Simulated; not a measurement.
# The false plateau in GW convergence: SnO2 (Cassiterite)

Aim: vary empty bands and screening cutoff apart and together in G0W0 on SnO2 (Cassiterite).

Main program and level: unnamed code; G0W0 on PBE, plane waves, PAW.

**1. The structure**

Symmetry: P4_2/mnm, No. 136, tetragonal system. The conventional cell has a = 4.738 Å, b = 4.738 Å, c = 3.187 Å, α = 90.00°, β = 90.00°, γ = 90.00°. Nearest to Sn lie 6 O at 2.05 to 2.06 Å. Nearest to O lie 3 Sn at 2.05 to 2.06 Å. Farther neighbours and most contacts between anions are not listed.

The cell and positions come from the Crystallography Open Database and are kept as given unless a step says otherwise. The default PAW set here is soft_2. Its files were made with PBE.

**2. 57 empty bands, screening to 50 eV**

Now the one-shot GW correction: screening in the RPA, then the self-energy of the levels asked for.

Input file input.yaml:

```yaml
crystal:
  lattice:
    - [4.738, 0.0, 0.0]
    - [0.0, 4.738, 0.0]
    - [0.0, 0.0, 3.1865]
  atoms:
    - { symbol: Sn, position: [0.0, 0.0, 0.0] }
    - { symbol: Sn, position: [0.5, 0.5, 0.5] }
    - { symbol: O, position: [0.3071, 0.3071, 0.0] }
    - { symbol: O, position: [0.1929, 0.8071, 0.5] }
    - { symbol: O, position: [0.6929, 0.6929, 0.0] }
    - { symbol: O, position: [0.8071, 0.1929, 0.5] }
kpoints:
  mp_grid: { grid: [4, 4, 4] }
hamiltonian:
  xc: pbe
scf:
  occupations: { method: fixed }
gw:
  n_empty_bands: 57
  ecut_chi: 50
  qp_bands: [v2, c2]
  qp_kpoints: band_edges
  screening: { model: contour_deformation }
```

On the command line:

```console
$ dft run input.yaml --threads 3 --pin off --max-ram 92160MiB --backend cuda --events-out ev --progress --plain --runs-dir out --devices 1 --max-vram 13GiB  # rebuilt from the run's record
```

Numbers of over 12 decimals in the logs are rounded to 6 here.

What it wrote:

```text
GPUs: using 1 of 1 available (devices: 1).
Engine: dft, x86_64-unknown-linux-gnu
Pseudopotentials: kind: paw
Pseudopotential: Sn, paw, valence charge 14, recommended cutoff 420 eV (normal), Sn.paw
Pseudopotential: O, paw, valence charge 6, recommended cutoff 420 eV (normal), O.paw
Functional definition: PBE
  parameter kappa = 0.804
  parameter beta = 0.066725
  exchange = pbe_x(kappa = kappa, mu = beta*pi^2/3)
  correlation = pbe_c(beta = beta)
device memory: the entry about to start is reckoned to put 0.8 GiB on a device that reports 41.9 GiB free (of which the cap on the GPU budget leaves the run 13.0 GiB)
GPU FFT provider: cuFFT
GPU libraries: cuBLAS 13.8.2, cuFFT 12.4.0, cuSOLVER 12.3.4
Crystal: 6 atoms, lattice volume = 71.533 Å³
Basis set: ecut = 420 eV, 1411 PW (Γ)
Bands: 32, of which v1, the nominal top of the filled ones, is band 26 counted from 1 (25 counted from 0)
Symmetry: 16 space group operations
Space group: P42/mnm (ITA 136), of the structure as read, at distance tolerance 4.2e-5 Å
k-points: 18 of 64
Non-local potential: Sn, projectors of the file, l = 0: 2, l = 1: 2, l = 2: 2, l = 3: 2
Non-local potential: O, projectors of the file, l = 0: 2, l = 1: 2, l = 2: 1
PAW form: soft (Blöchl's): semilocal exchange-correlation on the pseudo side does not see the compensation charge
PAW one-centre angular grid: Sn, 590 points (default); XC on 64 Gauss nodes
PAW one-centre angular grid: O, 110 points (default); XC on 64 Gauss nodes
Initial density: superposition of atomic densities (neutral atoms: chi_scale 0, normalization atom), corrected by the library's trained network
Initial wavefunctions: pseudopotential atomic-orbital guess
GPU buffer pool allocated for 24576 grid points (all kernels)
GPU transforms: local potential and band sums: pruned to the plane-wave sphere, on 32×32×24
Functional: x = pbe(κ = 0.804, μ = 0.219515), c = pbe(β = 0.066725)
SCF iter   1: F=—  HF=-14317.827550 eV  |F-HF|=—  |Δ(HF+E_count)|=         —  Δρ=1.06e-3  dr2=2.11e-4  ethr=1.77e-3  ⟨swp⟩=4.0  Hψ=2235  notcnv=0  defer=72
preconditioner: auto → Resta (q_TF=auto, 2.587 Å⁻¹)  ε∞=3.6  [insulator: Δε(μ)=1.283 eV  Ē_g=19.763 eV  n_scr=18 (ndim 8)  ℏωp=31.7 eV  f_vac=0.027  ε∞_Penn≈3.6]
SCF iter   2: F=—  HF=-14317.829246 eV  |F-HF|=—  |Δ(HF+E_count)|=   1.70e-3  Δρ=5.99e-4  dr2=7.74e-5  ethr=4.05e-7  ⟨swp⟩=2.9  Hψ=1298  notcnv=0  defer=72
SCF iter   3: F=—  HF=-14317.829543 eV  |F-HF|=—  |Δ(HF+E_count)|=   2.97e-4  Δρ=2.29e-4  dr2=2.59e-5  ethr=1.49e-7  ⟨swp⟩=2.7  Hψ=956  notcnv=0  defer=72
SCF iter   4: F=—  HF=-14317.829556 eV  |F-HF|=—  |Δ(HF+E_count)|=   1.26e-5  Δρ=5.60e-5  dr2=1.91e-6  ethr=4.98e-8  ⟨swp⟩=2.0  Hψ=746  notcnv=0  defer=72
iter 5 did not close the SCF: its close was put off for the readings that it lacked (scf_convergence_deferred on its scf_iter line)
SCF iter   5: F=-14317.829556 eV  HF=-14317.829556 eV  |F-HF|=1.51e-7  |Δ(HF+E_count)|=   5.29e-7  Δρ=1.40e-5  dr2=8.43e-8  ethr=3.68e-9  ⟨swp⟩=2.1  Hψ=941  notcnv=0  defer=72
SCF iter   6: F=-14317.829556 eV  HF=-14317.829556 eV  |F-HF|=5.45e-9  |Δ(HF+E_count)|=   1.71e-7  Δρ=3.03e-6  dr2=3.53e-9  ethr=1.62e-10  ⟨swp⟩=6.4  Hψ=2419  notcnv=0
SCF 1 converged in 6 iterations: F = -14317.829556 eV  dr2 = 3.53e-9
[...]
device memory: the entry about to start is reckoned to put 0.9 GiB (of the 1.0 GiB reckoned in all, the device holds 0.1 GiB already) on a device that reports 41.8 GiB free (of which the cap on the GPU budget leaves the run 12.9 GiB)
NSCF: frozen V_eff on 18 k-points, pencils in batches of 32, up to order 128
[...]
device memory: the entry about to start is reckoned to put 1.9 GiB on a device that reports 41.9 GiB free (of which the cap on the GPU budget leaves the run 13.0 GiB)
NSCF: frozen V_eff on 18 k-points
G₀W₀ screening: q 1/18
[... further progress lines ...]
SCF converged after 6 iterations
Free energy (F): -14317.829556 eV
Harris-Foulkes:  -14317.829556 eV  (|F-HF|=5.45e-9)
Internal energy: -14317.829556 eV  (E = F + TS)
E sigma→0 (E₀):  -14317.829556 eV
Fermi energy:    9.528859 eV
--- Per-component energies (eV) ---
  E_band       = -114.418522
  E_kinetic    = 1085.345741
  E_local      = -2861.020373  (includes V_loc(G=0)·N_el)
  E_nonlocal   = 134.911707
  E_hartree    = 1491.211764
  E_xc         = -1054.950581
  E_vxc        = -564.062066  (∫ρ·V_xc dr)
  E_paw        = -8930.486051  (= ΣΔE_a)
  E_vpaw       = -892.026357  (= ΣTr[D̂ρ^β])
  E_aug_tail   = 0.010018  (compensation charges beyond the density's cutoff)
  E_ewald      = -4182.851779
  E_smearing   = -0.000000  (= −TS)
  E_closure    = 0.000000  (closes the sum)
  Σ components = -14317.829556   (vs F -14317.829556, Δ=0.00e0)
--- Band table (eV; the first three rows and the last of 18) ---
  k-point 0: bands = [... 22 lower, 8.3075, 8.7549, 8.7549, 9.5289, 10.8096, 15.6959, 15.8975, 15.8975, ... 2 higher]
  k-point 1: bands = [... 22 lower, 7.0118, 8.6906, 8.6906, 9.0286, 13.3864, 16.4846, 17.9807, 17.9807, ... 2 higher]
  k-point 2: bands = [... 22 lower, 7.8755, 7.8755, 8.2711, 8.2711, 15.7701, 15.7701, 19.3182, 19.3182, ... 2 higher]
  k-point 17: bands = [... 22 lower, 8.5599, 8.5599, 8.6943, 8.6943, 14.4679, 14.4679, 18.4248, 18.4248, ... 2 higher]
--- G₀W₀: contour deformation, 6 samples at zero and on the imaginary axis and 2 off it, 64 q-points, 57 empty bands' worth ---
  eigenvalues of the whole cell's RPA ε∞ on this k-mesh (on a slab, of 1 + 4πα/V) = 4.5229, 4.5229, 4.7968; static W/v taken at q = 0 is 0.214799
  bands read: the sum over 83 bands ends inside a degenerate multiplet in 11 slots, whose members it reads at an even weight; the widest, k=2: bands 83 to 84 (counted from 1) at 1/2 each
  gw.qp_kpoints: band_edges: 11 of 18 stored k-points solved, in 2 passes; an edge of the gap read off the rows below is read off those points alone
    valence top: of the k-points left out ik 12 came nearest to being solved in a further pass, in band 26 (counted from 1, as in the quasiparticle table): it holds the edge there only if its correction is more favourable than any solved in that band by at least 0.589 eV; those differ by 0.381 eV
    conduction bottom: of the k-points left out ik 12 came nearest to being solved in a further pass, in band 27 (counted from 1, as in the quasiparticle table): it holds the edge there only if its correction is more favourable than any solved in that band by at least 3.368 eV; those differ by 0.931 eV
    ik  band        ε_KS         Σx   Σc(E_QP)       V_xc       Z   E_QP_lin       E_QP  E_QP is
     0    25      8.7549   -26.4238     5.2547   -20.7674  0.7587     8.3502     8.3532  root
     0    26      9.5289   -27.1775     5.5617   -21.1422  0.7594     9.0512     9.0553  root
     0    27     10.8096   -14.4338    -3.0777   -18.5808  0.8326    11.8954    11.8789  root
     0    28     15.6959   -12.1122    -4.1049   -17.8356  0.8083    17.3596    17.3144  root
     1    25      8.6906   -26.6259     5.3442   -20.8160  0.7577     8.2207     8.2249  root
     1    26      9.0286   -26.5158     5.6094   -20.3300  0.7551     8.4455     8.4522  root
     1    27     13.3864   -15.7286    -3.1143   -20.3968  0.8105    14.9684    14.9402  root
     1    28     16.4846   -13.9045    -4.3052   -20.1883  0.7896    18.5414    18.4631  root
     2    25      8.2711   -26.2875     5.6902   -19.9253  0.7483     7.5887     7.5992  root
     2    26      8.2711   -26.2875     5.6902   -19.9253  0.7483     7.5887     7.5992  root
     2    27     15.7701   -14.7508    -4.0205   -20.7659  0.7955    17.8325    17.7647  root
     2    28     15.7701   -14.7508    -4.0205   -20.7659  0.7955    17.8325    17.7647  root
     3    25      8.7930   -26.5209     5.2813   -20.8236  0.7588     8.3739     8.3771  root
     3    26      9.2422   -26.7033     5.5004   -20.6881  0.7581     8.7224     8.7275  root
[...]
13    28     14.8976   -14.5793    -3.7576   -20.0993  0.8044    16.7083    16.6599  root
    17    25      8.6943   -26.6246     5.7068   -20.3046  0.7515     8.0731     8.0811  root
    17    26      8.6943   -26.6246     5.7068   -20.3046  0.7515     8.0731     8.0811  root
    17    27     14.4679   -13.3307    -3.6887   -18.6872  0.8182    16.1712    16.1356  root
    17    28     14.4679   -13.3307    -3.6887   -18.6872  0.8182    16.1712    16.1356  root
```

It took 9.9 s on 1 × NVIDIA H100 80GB HBM3 (shared by 6 runs) with 3 threads of AMD EPYC 7R13 (Zen 3), shared host; peak memory 1 GiB.

This step gave:

```yaml
bands_summed: 83
rpa_eps_infinity_on_this_mesh_eigenvalues: 4.523, 4.523, 4.797
plane_waves_in_the_screening_matrix: 63
q_points_in_the_mesh: 64
g0w0_gap_on_the_mesh: 2.824 eV
k_of_the_valence_top: 0, 0, 0
k_of_the_conduction_bottom: 0, 0, 0
starting_gap_on_the_mesh: 1.281 eV
z_at_the_valence_top: 0.7594
z_at_the_conduction_bottom: 0.8326
least_direct_g0w0_gap_on_the_computed_points: 2.824 eV
```

The gap on the mesh goes from 1.28 eV to 2.82 eV, a correction of +1.54 eV. Between the two edge states, bare exchange in place of the xc potential would open the gap by 10.18 eV, and correlation takes back 8.64 eV.

**3. 298 empty bands, screening to 50 eV**

input.yaml, as its differences from that of step 2:

```diff
@@ -19,3 +19,3 @@
 gw:
-  n_empty_bands: 57
+  n_empty_bands: 298
   ecut_chi: 50
```

What it wrote:

```text
GPUs: using 1 of 1 available (devices: 1).
[...]
GPU FFT provider: cuFFT
GPU libraries: cuBLAS 13.8.2, cuFFT 12.4.0, cuSOLVER 12.3.4
Crystal: 6 atoms, lattice volume = 71.533 Å³
Basis set: ecut = 420 eV, 1411 PW (Γ)
Bands: 32, of which v1, the nominal top of the filled ones, is band 26 counted from 1 (25 counted from 0)
Symmetry: 16 space group operations
[...]
k-points: 18 of 64
[...]
13    28     14.8976   -14.5793    -4.2415   -20.0993  0.8043    16.2185    16.1761  root ?
    17    25      8.6943   -26.6246     5.4868   -20.3046  0.7523     7.8457     7.8610  root
    17    26      8.6943   -26.6246     5.4868   -20.3046  0.7523     7.8457     7.8610  root
    17    27     14.4679   -13.3307    -4.1861   -18.6872  0.8177    15.6634    15.6383  root
    17    28     14.4679   -13.3307    -4.1861   -18.6872  0.8177    15.6634    15.6383  root
[key lines of the parts left out:]
SCF converged after 6 iterations
Free energy (F): -14317.829556 eV
Fermi energy:    9.528859 eV
```

Elapsed: 23 s, on 1 × NVIDIA H100 80GB HBM3 (shared by 6 runs) with 3 threads; peak memory 1.3 GiB; 18 s of CPU time.

Numbers from this step:

```yaml
bands_summed: 324
rpa_eps_infinity_on_this_mesh_eigenvalues: 4.556, 4.556, 4.835
plane_waves_in_the_screening_matrix: 63
g0w0_gap_on_the_mesh: 2.607 eV
k_of_the_valence_top: 0, 0, 0
k_of_the_conduction_bottom: 0, 0, 0
starting_gap_on_the_mesh: 1.281 eV
least_direct_g0w0_gap_on_the_computed_points: 2.607 eV
```

Against the run with 4×4×4 mesh, 57 empty bands, screening to 50 eV, the gap moves by −0.22 eV.

**4. 162 empty bands, screening to 100 eV**

Another rung: the empty bands reach about as high as the screening cutoff, so the two stay in balance.

input.yaml, as its differences from that of step 3:

```diff
@@ -19,4 +19,4 @@
 gw:
-  n_empty_bands: 298
-  ecut_chi: 50
+  n_empty_bands: 162
+  ecut_chi: 100
   qp_bands: [v2, c2]
```

What it wrote:

```text
GPUs: using 1 of 1 available (devices: 1).
[...]
GPU FFT provider: cuFFT
GPU libraries: cuBLAS 13.8.2, cuFFT 12.4.0, cuSOLVER 12.3.4
Crystal: 6 atoms, lattice volume = 71.533 Å³
Basis set: ecut = 420 eV, 1411 PW (Γ)
Bands: 32, of which v1, the nominal top of the filled ones, is band 26 counted from 1 (25 counted from 0)
Symmetry: 16 space group operations
[...]
k-points: 18 of 64
[...]
2    28     15.7701   -14.7508    -4.5087   -20.7659  0.7878    17.3187    17.2765  root
[...]
17    25      8.6943   -26.6246     5.5471   -20.3046  0.7461     7.9088     7.9215  root
    17    26      8.6943   -26.6246     5.5471   -20.3046  0.7461     7.9088     7.9215  root
    17    27     14.4679   -13.3307    -4.1517   -18.6872  0.8118    15.7000    15.6728  root
    17    28     14.4679   -13.3307    -4.1517   -18.6872  0.8118    15.7000    15.6728  root
[key lines of the parts left out:]
SCF converged after 6 iterations
Free energy (F): -14317.829556 eV
Fermi energy:    9.528859 eV
```

The job ended after 11 s (1 × NVIDIA H100 80GB HBM3 (shared by 6 runs) with 3 threads; peak memory 1.2 GiB).

The G0W0 gap on the mesh is 2.747 eV.

**5. 844 empty bands, screening to 100 eV**

input.yaml, as its differences from that of step 4:

```diff
@@ -19,3 +19,3 @@
 gw:
-  n_empty_bands: 162
+  n_empty_bands: 844
   ecut_chi: 100
```

What it wrote:

```text
GPUs: using 1 of 1 available (devices: 1).
[...]
GPU FFT provider: cuFFT
GPU libraries: cuBLAS 13.8.2, cuFFT 12.4.0, cuSOLVER 12.3.4
Crystal: 6 atoms, lattice volume = 71.533 Å³
Basis set: ecut = 420 eV, 1411 PW (Γ)
Bands: 32, of which v1, the nominal top of the filled ones, is band 26 counted from 1 (25 counted from 0)
Symmetry: 16 space group operations
[...]
k-points: 18 of 64
[...]
2    28     15.7701   -14.7508    -4.7951   -20.7659  0.7871    17.0271    16.9901  root
[...]
17    25      8.6943   -26.6246     5.3852   -20.3046  0.7459     7.7396     7.7594  root
    17    26      8.6943   -26.6246     5.3852   -20.3046  0.7459     7.7396     7.7594  root
    17    27     14.4679   -13.3307    -4.4124   -18.6872  0.8113    15.4253    15.4120  root
    17    28     14.4679   -13.3307    -4.4124   -18.6872  0.8113    15.4253    15.4120  root
[key lines of the parts left out:]
SCF converged after 6 iterations
Free energy (F): -14317.829556 eV
Fermi energy:    9.528859 eV
```

Run time: 29 s. Hardware: 1 × NVIDIA H100 80GB HBM3 (shared by 6 runs) with 3 threads; peak memory 2.1 GiB; 47 s of CPU time.

The G0W0 gap on the mesh is 2.673 eV.

**6. 57 empty bands, screening to 150 eV**

input.yaml, as its differences from that of step 5:

```diff
@@ -19,4 +19,4 @@
 gw:
-  n_empty_bands: 844
-  ecut_chi: 100
+  n_empty_bands: 57
+  ecut_chi: 150
   qp_bands: [v2, c2]
```

What it wrote:

```text
GPUs: using 1 of 1 available (devices: 1).
[...]
GPU FFT provider: cuFFT
GPU libraries: cuBLAS 13.8.2, cuFFT 12.4.0, cuSOLVER 12.3.4
Crystal: 6 atoms, lattice volume = 71.533 Å³
Basis set: ecut = 420 eV, 1411 PW (Γ)
Bands: 32, of which v1, the nominal top of the filled ones, is band 26 counted from 1 (25 counted from 0)
Symmetry: 16 space group operations
[...]
k-points: 18 of 64
[...]
3    25      8.7930   -26.5209     5.4093   -20.8236  0.7505     8.5037     8.5051  root
[...]
17    25      8.6943   -26.6246     5.8784   -20.3046  0.7448     8.2488     8.2527  root
    17    26      8.6943   -26.6246     5.8784   -20.3046  0.7448     8.2488     8.2527  root
    17    27     14.4679   -13.3307    -3.6218   -18.6872  0.8118    16.2393    16.2026  root
    17    28     14.4679   -13.3307    -3.6218   -18.6872  0.8118    16.2393    16.2026  root
[key lines of the parts left out:]
SCF converged after 6 iterations
Free energy (F): -14317.829556 eV
Fermi energy:    9.528859 eV
```

The job ended after 13 s (1 × NVIDIA H100 80GB HBM3 (shared by 6 runs) with 3 threads; peak memory 1.3 GiB; 8.7 s of CPU time).

The G0W0 gap on the mesh is 2.858 eV.

**7. 298 empty bands, screening to 150 eV**

input.yaml, as its differences from that of step 6:

```diff
@@ -19,3 +19,3 @@
 gw:
-  n_empty_bands: 57
+  n_empty_bands: 298
   ecut_chi: 150
```

What it wrote:

```text
GPUs: using 1 of 1 available (devices: 1).
[...]
GPU FFT provider: cuFFT
GPU libraries: cuBLAS 13.8.2, cuFFT 12.4.0, cuSOLVER 12.3.4
Crystal: 6 atoms, lattice volume = 71.533 Å³
Basis set: ecut = 420 eV, 1411 PW (Γ)
Bands: 32, of which v1, the nominal top of the filled ones, is band 26 counted from 1 (25 counted from 0)
Symmetry: 16 space group operations
[...]
k-points: 18 of 64
[...]
2    28     15.7701   -14.7508    -4.7860   -20.7659  0.7854    17.0351    16.9993  root
[...]
17    25      8.6943   -26.6246     5.3565   -20.3046  0.7438     7.7098     7.7308  root
    17    26      8.6943   -26.6246     5.3565   -20.3046  0.7438     7.7098     7.7308  root
    17    27     14.4679   -13.3307    -4.3786   -18.6872  0.8099    15.4599    15.4458  root
    17    28     14.4679   -13.3307    -4.3786   -18.6872  0.8099    15.4599    15.4458  root
[key lines of the parts left out:]
SCF converged after 6 iterations
Free energy (F): -14317.829556 eV
Fermi energy:    9.528859 eV
```

It took 29 s on 1 × NVIDIA H100 80GB HBM3 (shared by 6 runs) with 3 threads; peak memory 1.5 GiB.

The G0W0 gap on the mesh is 2.783 eV.

(Part 1 of 2 ends here.)

[Paths, hosts, dates, memory and timing lines, banners, echoed tables and standing remarks are left out of the program output.]

[Logs are printed without paths, hosts, clocks, repeated set-up lines and the standing remarks that a program may print on its own settings, such as how far it seeks lower states.]

[Runs of the session that timed out or met a known fault of the program may be left out.]

[Cells called generated may have been cut or substituted from an entry of the Crystallography Open Database or the Materials Project.]

[Hosts, paths, dates, database ids (printed as entryN), source tags and the programs' standing remarks are cut or masked in the printed files.]
